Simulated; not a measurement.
# I(V) of Re(0001) / 4.5 Å / 2 layers Au(111) / 4.5 Å / Re(0001), part 2 of 2

Aim: the current through Re(0001) / 4.5 Å / 2 layers Au(111) / 4.5 Å / Re(0001) against voltage, with the density solved under bias.

unnamed code; plane-wave DFT, PBE, PAW files; density and current solved under bias between two reservoirs (Landauer), atoms on ideal sites; PAW set soft_1.

So far. Step 2 (With a voltage probe of 25 meV): The biased cycles converged, and the potential of a lead differs from one period to the next by at most 103 meV, more than the few hundredths of an eV wanted.

### 3. Coherent transport alone

The probe is taken away, which leaves coherent transport: elastic scattering and the film's resonances stay, the loss of phase and energy in the film goes, and states bound in the film are filled by rule, by the side they lie on.

File input.yaml:

```yaml
crystal:
  lattice:
    - [2.7608, 0.0, 0.0]
    - [-1.3804, 2.3909229348, 0.0]
    - [0.0, 0.0, 70.1509817496]
  atoms:
    - { symbol: Re, position: [0.3333333333, 0.6666666667, 0.099784776] }
    - { symbol: Re, position: [0.6666666667, 0.3333333333, 0.1315605252] }
    - { symbol: Re, position: [0.3333333333, 0.6666666667, 0.1633362743] }
    - { symbol: Re, position: [0.6666666667, 0.3333333333, 0.1951120235] }
    - { symbol: Re, position: [0.3333333333, 0.6666666667, 0.2268877727] }
    - { symbol: Re, position: [0.6666666667, 0.3333333333, 0.2586635218] }
    - { symbol: Re, position: [0.3333333333, 0.6666666667, 0.290439271] }
    - { symbol: Re, position: [0.6666666667, 0.3333333333, 0.3222150202] }
    - { symbol: Re, position: [0.3333333333, 0.6666666667, 0.3539907693] }
    - { symbol: Re, position: [0.6666666667, 0.3333333333, 0.3857665185] }
    - { symbol: Re, position: [0.3333333333, 0.6666666667, 0.4175422677] }
    - { symbol: Au, position: [0.6666666667, 0.3333333333, 0.4816896237] }
    - { symbol: Au, position: [0.0, 0.0, 0.5183103763] }
    - { symbol: Re, position: [0.3333333333, 0.6666666667, 0.5824577323] }
    - { symbol: Re, position: [0.6666666667, 0.3333333333, 0.6142334815] }
    - { symbol: Re, position: [0.3333333333, 0.6666666667, 0.6460092307] }
    - { symbol: Re, position: [0.6666666667, 0.3333333333, 0.6777849798] }
    - { symbol: Re, position: [0.3333333333, 0.6666666667, 0.709560729] }
    - { symbol: Re, position: [0.6666666667, 0.3333333333, 0.7413364782] }
    - { symbol: Re, position: [0.3333333333, 0.6666666667, 0.7731122273] }
    - { symbol: Re, position: [0.6666666667, 0.3333333333, 0.8048879765] }
    - { symbol: Re, position: [0.3333333333, 0.6666666667, 0.8366637257] }
    - { symbol: Re, position: [0.6666666667, 0.3333333333, 0.8684394748] }
    - { symbol: Re, position: [0.3333333333, 0.6666666667, 0.900215224] }
kpoints:
  mp_grid: { grid: [8, 8, 1] }
hamiltonian:
  xc: pbe
  pseudopotentials: { kind: paw, paw: { folder: soft_1 } }
scf:
  occupations: { method: fermi_dirac, width: 0.1 }
  max_iter: 80
output:
  current_voltage:
    leads: [[4, 6], [17, 19]]
    bias: [0.5]
    kmesh: [16, 16]
    de: 0.036
    electrode_ends: [10, 13]
  write_potential: true
  write_density: true
  volumetric_format: npy
```

Launch:

```bash
$ dft run input.yaml --threads 4 --pin off --max-ram 15360MiB --backend cpu --events-out ev --progress --plain --runs-dir out
```

Numbers of over 12 decimals in the logs are rounded to 6 here.

What it wrote:

```text
[...]
Crystal: 24 atoms, lattice volume = 463.057 Å³
Basis set: ecut = 420 eV, 9025 PW (Γ)
Bands: 221, of which v1, the nominal top of the filled ones, is band 184 counted from 1 (183 counted from 0)
Symmetry: 6 space group operations
[...]
k-points: 10 of 64 (time reversal used)
[...]
SCF iter   1: F=—  HF=-265438.654853 eV  |F-HF|=—  |Δ(HF+E_count)|=         —  Δρ=1.34e-1  dr2=5.71e3  ethr=3.10e-3  ⟨swp⟩=7.3  Hψ=8615  notcnv=0  defer=4
[...]
SCF iter  15: F=-265422.068294 eV  HF=-265422.068294 eV  |F-HF|=1.57e-9  |Δ(HF+E_count)|=  1.75e-10  Δρ=6.19e-7  dr2=3.94e-9  ethr=2.72e-11  ⟨swp⟩=8.9  Hψ=7824  notcnv=0
SCF 1 converged in 15 iterations: F = -265422.068294 eV  dr2 = 3.94e-9
[...]
bias +0 V, iteration  1: dr2 2.33e-1 eV, mean Fermi level 17.2426 eV
bias +0 V, iteration  2: dr2 2.18e-3 eV, mean Fermi level 17.2419 eV
bias +0 V, iteration  3: dr2 9.20e-4 eV, mean Fermi level 17.2427 eV
bias +0 V, iteration  4: dr2 4.06e-5 eV, mean Fermi level 17.2429 eV
bias +0 V, iteration  5: dr2 2.30e-6 eV, mean Fermi level 17.2431 eV
bias +0 V, iteration  6: dr2 1.81e-7 eV, mean Fermi level 17.2432 eV
bias +0 V, iteration  7: dr2 2.58e-8 eV, mean Fermi level 17.2433 eV
bias +0.5 V, iteration  1: dr2 6.92e2 eV, mean Fermi level 17.2553 eV
bias +0.5 V, iteration  2: dr2 1.06e2 eV, mean Fermi level 17.2411 eV
bias +0.5 V, iteration  3: dr2 1.13e0 eV, mean Fermi level 17.2406 eV
bias +0.5 V, iteration  4: dr2 6.35e-3 eV, mean Fermi level 17.2406 eV
bias +0.5 V, iteration  5: dr2 3.96e-4 eV, mean Fermi level 17.2408 eV
bias +0.5 V, iteration  6: dr2 5.25e-5 eV, mean Fermi level 17.2409 eV
bias +0.5 V, iteration  7: dr2 9.37e-6 eV, mean Fermi level 17.2409 eV
bias +0.5 V, iteration  8: dr2 3.47e-7 eV, mean Fermi level 17.2409 eV
bias +0.5 V, iteration  9: dr2 3.28e-8 eV, mean Fermi level 17.2409 eV
transmission: 147 of 1470 steps passed
transmission: 294 of 1470 steps passed
[...]
transmission: 1470 of 1470 steps passed
[...]
SCF converged after 15 iterations
Free energy (F): -265422.068294 eV
[...]
Internal energy: -265421.357723 eV  (E = F + TS)
E sigma→0 (E₀):  -265421.713008 eV
Entropy (-TS):   -0.710571 eV (-29.607 meV/atom)
Fermi energy:    17.236008 eV
[...]
--- Band table (eV; the first three rows and the last of 10) ---
  k-point 0: bands = [... 180 lower, 16.1640, 16.1640, 16.1921, 16.3081, 16.3081, 16.3081, 16.3081, 16.3596, ... 33 higher]
  k-point 1: bands = [... 180 lower, 16.3005, 16.3005, 16.3177, 16.3459, 16.4526, 16.4578, 16.4578, 16.4709, ... 33 higher]
  k-point 2: bands = [... 180 lower, 16.5890, 16.5890, 16.8421, 16.8421, 17.1203, 17.1203, 17.4165, 17.4165, ... 33 higher]
  k-point 9: bands = [... 180 lower, 17.1859, 17.1859, 17.3896, 17.3896, 17.7691, 17.7692, 18.3622, 18.3623, ... 33 higher]
--- Current–voltage curve ---
[...]
electrodes : end at 29.29 and 40.86 Å
  density    : 327 bands, filled at a thermal energy of 1.000e-1 eV; current at 300 K
[...]
At 0 V the conductance is 3.8417e-6 S, 5.8200e13 S/m².
```

Run time: 4.6 min. Hardware: 4 threads of Intel Xeon Platinum 8488C (Sapphire Rapids), shared host; peak memory 3.7 GiB; 14 min of CPU time.

Numbers from this step:

| Item | Value |
| --- | --- |
| conductance at 0 V | 5.82e13 S/m² |
| conductance at 0 V per cell | 0.04958 G₀ |
| current at 0.5 V | 8.00e-7 A |
| voltage drop at 0.5 V | 0.4845 V |
| I/V at the lowest positive bias, per cell | 0.02064 G₀ |

Cell area 6.601 Å². The current through one cell, I by bias:

```csv
bias (V),"current through one cell, I (μA)"
0.000,0
0.500,0.800
```

Curves for up to five of the biases; the window between the two Fermi levels is ±V/2. Table of transmission per spin, zone mean by energy, zero at the mean Fermi level; read off at these points:

```csv
energy (eV),0 V,0.5 V
-0.540,-,0.0587
-0.504,-,0.0463
-0.432,-,0.0332
-0.396,-,0.0328
-0.324,-,0.00988
-0.288,0.102,0.0116
-0.252,0.111,0.0326
-0.216,0.0603,0.0499
-0.180,0.0458,0.0311
-0.144,0.0395,0.0165
-0.072,0.0396,0.0130
-0.036,0.0544,0.00989
0.000,0.0622,0.0149
0.036,0.0545,0.0280
0.072,0.0336,0.0252
0.144,0.0132,0.0109
0.180,0.0141,0.0150
0.216,0.0147,0.0379
0.288,0.0369,0.0132
0.324,-,0.0105
0.396,-,0.00793
0.432,-,0.00719
0.504,-,0.0183
0.540,-,0.0187
```

Table of open channels of the leads at 0 V, zone mean by energy, zero at the Fermi level:

```csv
energy (eV),channels left,channels right
-0.288,1.40,1.40
-0.252,1.38,1.38
-0.216,1.45,1.45
-0.180,1.42,1.42
-0.144,1.45,1.45
-0.108,1.33,1.33
-0.072,1.26,1.26
-0.036,1.26,1.26
0.000,1.23,1.23
0.036,1.28,1.28
0.072,1.30,1.30
0.108,1.21,1.21
0.144,1.21,1.21
0.180,1.21,1.21
0.216,1.22,1.22
0.252,1.31,1.31
0.288,1.29,1.29
```

Table of Hartree potential energy less that at 0 V, planar mean, 0.5 V by z:

z (Å), Hartree potential energy less that at 0 V, planar mean, 0.5 V (eV) and a bar from the least value:
```
      0.0     -0.003 ###############
      2.5      0.119 ######################
      5.0      0.231 #############################
      7.5      0.247 ##############################
     10.0      0.248 ##############################
     12.5      0.247 ##############################
     15.0      0.246 ##############################
     17.5      0.243 ##############################
     20.0      0.243 ##############################
     22.5      0.238 #############################
     25.0      0.239 #############################
     27.5      0.234 #############################
     30.0      0.229 #############################
     32.5      0.044 ##################
     35.0      0.024 #################
     37.5      0.007 ################
     40.0     -0.232 #
     42.5     -0.231 #
     45.0     -0.244 #
     47.5     -0.242 #
     50.0     -0.250 
     52.5     -0.248 
     55.0     -0.251 
     57.5     -0.252 
     60.0     -0.253 
     62.5     -0.252 
     65.0     -0.240 #
     67.5     -0.132 #######
     70.0     -0.011 ###############
```

The conductance at 0 V is 5.8e13 S/m², 0.26 % over the 5.8e13 S/m² of the last finished run.

### 4. Summary of results

```yaml
conductance_at_0_v_with_the_probe: 5.8e13 S/m²
current_density_at_0p5_v_with_the_probe: 1.39e13 A/m²
voltage_drop_at_0p5_v_with_the_probe: 0.481 V
```

With the voltage probe the junction passes 1.4e13 A/m² at 0.5 V and has a conductance of 5.8e13 S/m² at 0 V. With 0.049 G0 per surface cell the junction is in the tunnelling regime. 96.2 % of the bias falls between the cuts in the two leads at 0.5 V, the rest at the reservoirs. The conductance at 0 V is 2.1 times I/V at 0.5 V: with the probe the transmission lists the coherent part alone, so this isn't traced here. The leads' potential fails to repeat by up to 103 meV, more than the few hundredths of an eV wanted. On every other k-point the current with the probe differs by up to 12 % (at 0.5 V), so the mesh isn't converged. On every other k-point the current without the probe differs by up to 14 % (at 0.5 V), so the mesh isn't converged. With the voltage probe the current at 0.5 V is 1.14 times that of coherent transport alone; a probe lets electrons enter the film and leave at another wavevector and energy, and it also changes the film's filling under bias. Spin-orbit coupling is left out, which matters for Au and Re. Au(111) is compressed by 4.3 % in plane to fit Re(0001), at its own atomic volume.

[Logs are printed without paths, hosts, clocks, repeated set-up lines and the standing remarks that a program may print on its own settings, such as how far it seeks lower states.]

[Hosts, paths, dates, database ids (printed as entryN), source tags and the programs' standing remarks are cut or masked in the printed files.]
